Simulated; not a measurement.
# What other settings do to the phonons of Sr3SnO (model cell, started as antiperovskite), part 2 of 2

Which inputs matter for the phonons of Sr3SnO (model cell, started as antiperovskite), and which break the run?

DFT PBEsol, scalar-relativistic, plane waves, PAW; PAW set soft_1.

So far, highest frequency on the path or at a solved wavevector (cm⁻¹): step 3 (response at finite wavevector) 346.

## (4) Test: SCF threshold 0.001 eV

The change under test: SCF threshold 0.001 eV. Left out, the threshold of a response run is 1e-10 eV or tighter, since second derivatives need a tighter ground state than energies do; the typed value is looser. Against the base run the input also has a cap on SCF iterations.

File input.yaml:

```yaml
crystal:
  lattice:
    - [5.0922358526, 0.0, 0.0]
    - [0.0, 5.0922358526, 0.0]
    - [0.0, 0.0, 5.0922358526]
  atoms:
    - { symbol: Sn, position: [0.0, 0.0, 0.0] }
    - { symbol: O, position: [0.5, 0.5, 0.5] }
    - { symbol: Sr, position: [0.5, 0.5, 0.0] }
    - { symbol: Sr, position: [0.5, 0.0, 0.5] }
    - { symbol: Sr, position: [0.0, 0.5, 0.5] }
kpoints:
  mp_grid: { grid: [8, 8, 8] }
hamiltonian:
  xc: pbesol
  pseudopotentials: { kind: paw, paw: { folder: soft_1 }, xc_functional: pbe }
scf:
  occupations: { method: methfessel_paxton, width: 0.2 }
  max_iter: 50
  convergence: { dr2_threshold: 0.001 }
output:
  eigenvalues: true
phonons:
  method: dfpt
  qmesh: [2, 2, 2]
  temperatures: { t_max: 1000, t_step: 50 }
  qpath:
    path:
      - [[0.0, 0.0, 0.0], [0.0, 0.5, 0.0], [0.5, 0.5, 0.0], [0.0, 0.0, 0.0], [0.5, 0.5, 0.5], [0.0, 0.5, 0.0]]
      - [[0.5, 0.5, 0.5], [0.5, 0.5, 0.0]]
    npoints: 10
```

Command:

```
$ dft run input.yaml --threads 4 --pin off --max-ram 16384MiB --backend cpu --events-out ev --progress --plain --runs-dir out
```

Numbers of over 12 decimals in the logs are rounded to 6 here.

Output:

```text
Engine: dft, aarch64-unknown-linux-gnu
Pseudopotentials: kind: paw
Pseudopotential: Sn, paw, valence charge 14, recommended cutoff 420 eV (normal), soft_1/Sn.paw
Pseudopotential: O, paw, valence charge 6, recommended cutoff 420 eV (normal), soft_1/O.paw
Pseudopotential: Sr, paw, valence charge 10, recommended cutoff 420 eV (normal), soft_1/Sr.paw
Functional definition: PBEsol
  exchange = pbesol_x
  correlation = pbesol_c
Crystal: 5 atoms, lattice volume = 132.046 Å³
Basis set: ecut = 420 eV, 2553 PW (Γ), exchange–correlation on 72×72×72 points (8 copies of the dense FFT grid, shifted against one another)
Bands: 30, of which v1, the nominal top of the filled ones, is band 25 counted from 1 (24 counted from 0)
Symmetry: 48 space group operations
k-points: 35 of 512
Non-local potential: Sn, projectors of the file, l = 0: 2, l = 1: 2, l = 2: 2, l = 3: 1
Non-local potential: O, projectors of the file, l = 0: 2, l = 1: 2, l = 2: 1
Non-local potential: Sr, projectors of the file, l = 0: 3, l = 1: 2, l = 2: 2
PAW form: soft (Blöchl's): semilocal exchange-correlation on the pseudo side does not see the compensation charge
PAW frozen core: Sn, regenerated for the run's functional, and the local potential with it (the file was generated under x = pbe(κ = 0.804, μ = 0.219515), c = pbe(β = 0.066725))
PAW frozen core: O, regenerated for the run's functional, and the local potential with it (the file was generated under x = pbe(κ = 0.804, μ = 0.219515), c = pbe(β = 0.066725))
PAW frozen core: Sr, regenerated for the run's functional, and the local potential with it (the file was generated under x = pbe(κ = 0.804, μ = 0.219515), c = pbe(β = 0.066725))
PAW one-centre angular grid: Sn, 590 points (default); XC on 64 Gauss nodes
PAW one-centre angular grid: O, 110 points (default); XC on 64 Gauss nodes
PAW one-centre angular grid: Sr, 110 points (default); XC on 64 Gauss nodes
Initial density: superposition of atomic densities (chi_scale 0.1, normalization cell, long waves kept (reshape's long-wave potential 0.00 eV rms))
Initial wavefunctions: pseudopotential atomic-orbital guess
Functional: x = pbesol(κ = 0.804, μ = 0.123457), c = pbesol(β = 0.046)
SCF iter   1: F=—  HF=-16995.417003 eV  |F-HF|=—  |Δ(HF+E_count)|=         —  Δρ=1.04e-1  dr2=1.53e1  ethr=3.10e-3  ⟨swp⟩=10.1  Hψ=13810  notcnv=0
automatic band count: the SCF goes on with 35 bands, as 30 were too few: they end inside the smearing window of the response
preconditioner: auto → Kerker (q_TF=auto, 2.321 Å⁻¹)  [metal: Δε(μ)=0.002 eV  Ē_g=15.990 eV  σ=0.200 eV  W_gap=0.01  n_scr=26 (ndim 8)  ℏωp=21.4 eV  f_vac=0.000  D(μ)=0.33/eV (n_scr^D=0)]
SCF iter   2: F=—  HF=-16993.084075 eV  |F-HF|=—  |Δ(HF+E_count)|=    2.33e0  S|Δr|=    0.00e0  Δρ=3.31e-2  dr2=2.04e0  ethr=3.10e-3  ⟨swp⟩=3.0  Hψ=2686  notcnv=0  defer=132
preconditioner: auto → Resta (q_TF=auto, 2.321 Å⁻¹)  ε∞=2.7  [insulator: Δε(μ)=0.260 eV  Ē_g=16.380 eV  σ=0.200 eV  W_gap=0.67  n_scr=26 (ndim 8)  ℏωp=21.4 eV  f_vac=0.000  D(μ)=0.26/eV (n_scr^D=0)  ε∞_Penn≈2.7]
SCF iter   3: F=—  HF=-16992.752652 eV  |F-HF|=—  |Δ(HF+E_count)|=   3.31e-1  S|Δr|=    0.00e0  Δρ=7.16e-3  dr2=1.44e-1  ethr=3.10e-3  ⟨swp⟩=2.3  Hψ=1753  notcnv=0  defer=137
SCF iter   4: F=—  HF=-16992.720767 eV  |F-HF|=—  |Δ(HF+E_count)|=   3.19e-2  S|Δr|=    0.00e0  Δρ=1.64e-3  dr2=3.13e-3  ethr=2.88e-4  ⟨swp⟩=2.2  Hψ=2094  notcnv=0  defer=137
SCF iter   5: F=—  HF=-16992.720502 eV  |F-HF|=—  |Δ(HF+E_count)|=   2.64e-4  S|Δr|=    0.00e0  Δρ=4.42e-4  dr2=2.25e-4  ethr=6.26e-6  ⟨swp⟩=2.1  Hψ=1974  notcnv=0  defer=136
SCF iter   6: F=—  HF=-16992.720529 eV  |F-HF|=—  |Δ(HF+E_count)|=   2.63e-5  S|Δr|=    0.00e0  Δρ=1.32e-4  dr2=3.11e-5  ethr=4.50e-7  ⟨swp⟩=20.4  Hψ=13662  notcnv=0
SCF iter   7: F=-16992.720518 eV  HF=-16992.720519 eV  |F-HF|=7.76e-7  |Δ(HF+E_count)|=   9.82e-6  S|Δr|=    0.00e0  Δρ=3.01e-5  dr2=1.44e-6  ethr=6.22e-8  ⟨swp⟩=14.1  Hψ=11787  notcnv=0
SCF 1 converged in 7 iterations: F = -16992.720518 eV  dr2 = 1.44e-6
[...]
eigensolver tolerance schedule: the retry pair's looser diagonalisation over-reported the residual by 354.88 of it (diagonalisation noise at 0.14 of the residual, at the tolerance the schedule requests for it); recorded, not acted on — ethr = c·dr2/N_el stays at c = 1.0e-1
[...]
SCF 2 converged in 2 iterations: F = -16992.720518 eV  dr2 = 6.52e-7
phonons: the bands overlap, so this run is a metal and interpolates without the dipole-dipole term. If the crystal is really an insulator or semiconductor, its LO-TO splitting is missing
NSCF: frozen V_eff on 35 k-points
NSCF: frozen V_eff on 125 k-points
DFPT response loops at q = (0, 0, 0) (fractional): preconditioner auto → Kerker (q_TF=auto, 2.321 Å⁻¹) (partly filled bands, converged f_vac=0.000); β = 1.00, the filter's whole step (`scf.mixing.beta` (0.50) is not read by the response loops under this deck's `scf.mixing.preconditioner`; to damp them name `kerker` or `kerker_dos`, under which they read `scf.mixing.beta`, and type it under 1.00, their step now; both keys bind the ground state too); Broyden in place of MSR1
NSCF: frozen V_eff on 250 k-points
DFPT response loops at q = (0, 0, -0.5) (fractional): mixed as the last ones told, above
NSCF: frozen V_eff on 250 k-points
DFPT response loops at q = (0, -0.5, -0.5) (fractional): mixed as the last ones told, above
NSCF: frozen V_eff on 250 k-points
DFPT response loops at q = (-0.5, -0.5, -0.5) (fractional): mixed as the last ones told, above
```

It took 5 min on 4 threads of Arm Neoverse V1, shared host; peak memory 1.6 GiB.

The run was cut off at the time limit after its SCF cycle had converged; no result of it is taken.

The program's message: “Warning:”

The fault put into the input: an SCF threshold too loose for phonons.

## (5) Test: coarser exchange-correlation grid

The change under test: coarser exchange-correlation grid. A coarse grid for exchange and correlation breaks translation symmetry slightly, which shows in the acoustic modes.

Edit input.yaml of step 4 so:

```diff
@@ -18,4 +18,2 @@
   occupations: { method: methfessel_paxton, width: 0.2 }
-  max_iter: 50
-  convergence: { dr2_threshold: 0.001 }
 output:
@@ -31 +29,3 @@
     npoints: 10
+basis:
+  xc_grid: 1
```

Output:

```text
Engine: dft, aarch64-unknown-linux-gnu
Pseudopotentials: kind: paw
Pseudopotential: Sn, paw, valence charge 14, recommended cutoff 420 eV (normal), soft_1/Sn.paw
Pseudopotential: O, paw, valence charge 6, recommended cutoff 420 eV (normal), soft_1/O.paw
Pseudopotential: Sr, paw, valence charge 10, recommended cutoff 420 eV (normal), soft_1/Sr.paw
Functional definition: PBEsol
  exchange = pbesol_x
  correlation = pbesol_c
Crystal: 5 atoms, lattice volume = 132.046 Å³
Basis set: ecut = 420 eV, 2553 PW (Γ)
Bands: 30, of which v1, the nominal top of the filled ones, is band 25 counted from 1 (24 counted from 0)
Symmetry: 48 space group operations
k-points: 35 of 512
Non-local potential: Sn, projectors of the file, l = 0: 2, l = 1: 2, l = 2: 2, l = 3: 1
Non-local potential: O, projectors of the file, l = 0: 2, l = 1: 2, l = 2: 1
Non-local potential: Sr, projectors of the file, l = 0: 3, l = 1: 2, l = 2: 2
PAW form: soft (Blöchl's): semilocal exchange-correlation on the pseudo side does not see the compensation charge
PAW frozen core: Sn, regenerated for the run's functional, and the local potential with it (the file was generated under x = pbe(κ = 0.804, μ = 0.219515), c = pbe(β = 0.066725))
PAW frozen core: O, regenerated for the run's functional, and the local potential with it (the file was generated under x = pbe(κ = 0.804, μ = 0.219515), c = pbe(β = 0.066725))
PAW frozen core: Sr, regenerated for the run's functional, and the local potential with it (the file was generated under x = pbe(κ = 0.804, μ = 0.219515), c = pbe(β = 0.066725))
PAW one-centre angular grid: Sn, 590 points (default); XC on 64 Gauss nodes
PAW one-centre angular grid: O, 110 points (default); XC on 64 Gauss nodes
PAW one-centre angular grid: Sr, 110 points (default); XC on 64 Gauss nodes
Initial density: superposition of atomic densities (chi_scale 0.1, normalization cell, long waves kept (reshape's long-wave potential 0.00 eV rms))
Initial wavefunctions: pseudopotential atomic-orbital guess
Functional: x = pbesol(κ = 0.804, μ = 0.123457), c = pbesol(β = 0.046)
SCF iter   1: F=—  HF=-16995.417019 eV  |F-HF|=—  |Δ(HF+E_count)|=         —  Δρ=1.04e-1  dr2=1.53e1  ethr=3.10e-3  ⟨swp⟩=10.1  Hψ=13803  notcnv=0
automatic band count: the SCF goes on with 35 bands, as 30 were too few: they end inside the smearing window of the response
preconditioner: auto → Kerker (q_TF=auto, 2.321 Å⁻¹)  [metal: Δε(μ)=0.002 eV  Ē_g=15.990 eV  σ=0.200 eV  W_gap=0.01  n_scr=26 (ndim 8)  ℏωp=21.4 eV  f_vac=0.000  D(μ)=0.33/eV (n_scr^D=0)]
SCF iter   2: F=—  HF=-16993.084156 eV  |F-HF|=—  |Δ(HF+E_count)|=    2.33e0  S|Δr|=    0.00e0  Δρ=3.31e-2  dr2=2.04e0  ethr=3.10e-3  ⟨swp⟩=3.0  Hψ=2694  notcnv=0  defer=132
preconditioner: auto → Resta (q_TF=auto, 2.321 Å⁻¹)  ε∞=2.7  [insulator: Δε(μ)=0.260 eV  Ē_g=16.380 eV  σ=0.200 eV  W_gap=0.67  n_scr=26 (ndim 8)  ℏωp=21.4 eV  f_vac=0.000  D(μ)=0.26/eV (n_scr^D=0)  ε∞_Penn≈2.7]
SCF iter   3: F=—  HF=-16992.752756 eV  |F-HF|=—  |Δ(HF+E_count)|=   3.31e-1  S|Δr|=    0.00e0  Δρ=7.16e-3  dr2=1.44e-1  ethr=3.10e-3  ⟨swp⟩=2.3  Hψ=1751  notcnv=0  defer=137
SCF iter   4: F=—  HF=-16992.720813 eV  |F-HF|=—  |Δ(HF+E_count)|=   3.19e-2  S|Δr|=    0.00e0  Δρ=1.65e-3  dr2=3.20e-3  ethr=2.88e-4  ⟨swp⟩=2.2  Hψ=2082  notcnv=0  defer=137
SCF iter   5: F=—  HF=-16992.720503 eV  |F-HF|=—  |Δ(HF+E_count)|=   3.10e-4  S|Δr|=    0.00e0  Δρ=4.45e-4  dr2=2.26e-4  ethr=6.40e-6  ⟨swp⟩=2.0  Hψ=1972  notcnv=0  defer=136
SCF iter   6: F=—  HF=-16992.720526 eV  |F-HF|=—  |Δ(HF+E_count)|=   2.24e-5  S|Δr|=    0.00e0  Δρ=1.37e-4  dr2=3.31e-5  ethr=4.53e-7  ⟨swp⟩=2.0  Hψ=1860  notcnv=0  defer=136
SCF iter   7: F=—  HF=-16992.720525 eV  |F-HF|=—  |Δ(HF+E_count)|=   1.10e-6  S|Δr|=    0.00e0  Δρ=2.99e-5  dr2=1.45e-6  ethr=6.62e-8  ⟨swp⟩=2.0  Hψ=1856  notcnv=0  defer=136
SCF iter   8: F=—  HF=-16992.720521 eV  |F-HF|=—  |Δ(HF+E_count)|=   3.69e-6  S|Δr|=    0.00e0  Δρ=6.94e-6  dr2=9.48e-8  ethr=2.89e-9  ⟨swp⟩=2.1  Hψ=1316  notcnv=0  defer=136
SCF iter   9: F=—  HF=-16992.720521 eV  |F-HF|=—  |Δ(HF+E_count)|=   2.33e-9  S|Δr|=    0.00e0  Δρ=1.05e-6  dr2=1.43e-9  ethr=1.90e-10  ⟨swp⟩=2.1  Hψ=1419  notcnv=0  defer=136
SCF iter  10: F=—  HF=-16992.720521 eV  |F-HF|=—  |Δ(HF+E_count)|=  4.07e-10  S|Δr|=    0.00e0  Δρ=1.71e-7  dr2=2.66e-11  ethr=2.85e-12  ⟨swp⟩=2.1  Hψ=1948  notcnv=0  defer=136
[...]
SCF 1 converged in 11 iterations: F = -16992.720521 eV  dr2 = 5.67e-12
[...]
eigensolver tolerance schedule: the retry pair's looser diagonalisation over-reported the residual by 164978.79 of it (diagonalisation noise at an unbounded share of the residual, at the tolerance the schedule requests for it); recorded, not acted on — ethr = c·dr2/N_el stays at c = 1.0e-1
[...]
SCF 2 converged in 9 iterations: F = -16992.720521 eV  dr2 = 4.03e-12
phonons: the bands overlap, so this run is a metal and interpolates without the dipole-dipole term. If the crystal is really an insulator or semiconductor, its LO-TO splitting is missing
NSCF: frozen V_eff on 35 k-points
NSCF: frozen V_eff on 125 k-points
DFPT response loops at q = (0, 0, 0) (fractional): preconditioner auto → Kerker (q_TF=auto, 2.321 Å⁻¹) (partly filled bands, converged f_vac=0.000); β = 1.00, the filter's whole step (`scf.mixing.beta` (0.50) is not read by the response loops under this deck's `scf.mixing.preconditioner`; to damp them name `kerker` or `kerker_dos`, under which they read `scf.mixing.beta`, and type it under 1.00, their step now; both keys bind the ground state too); Broyden in place of MSR1
NSCF: frozen V_eff on 250 k-points
DFPT response loops at q = (0, 0, -0.5) (fractional): mixed as the last ones told, above
NSCF: frozen V_eff on 250 k-points
DFPT response loops at q = (0, -0.5, -0.5) (fractional): mixed as the last ones told, above
```

Run time: 5 min. Hardware: 4 threads; peak memory 1.7 GiB.

The run was cut off at the time limit after its SCF cycle had converged; no result of it is taken.

The program's message: “Warning:”

## (6) Summary of results

| Quantity | Value |
| --- | --- |
| highest optical mode at the zone centre (no LO-TO term), base | 247 cm⁻¹ |
| lowest optical zone-centre mode, base | 85.4 cm⁻¹ |

With SCF threshold 0.001 eV the run was stopped at its time limit after 301 s, which says nothing on the setting. With coarser exchange-correlation grid the run was stopped at its time limit after 301 s, which says nothing on the setting. With no gap, or one that is small against the smearing, the frequencies hang on the k mesh and the smearing, most of all near Kohn anomalies. Spin-orbit coupling is left out, which can matter for the heavy elements here. The PAW files were made for PBE and serve the other functionals too. The starting cell was built on a prototype and not taken from a measurement, so the phase need not exist. These are harmonic frequencies at zero temperature: anharmonic shifts, linewidths and thermal expansion are left out.

[Logs are printed without paths, hosts, clocks, repeated set-up lines and the standing remarks that a program may print on its own settings, such as how far it seeks lower states.]

[Hosts, paths, dates, database ids (printed as entryN), source tags and the programs' standing remarks are cut or masked in the printed files.]
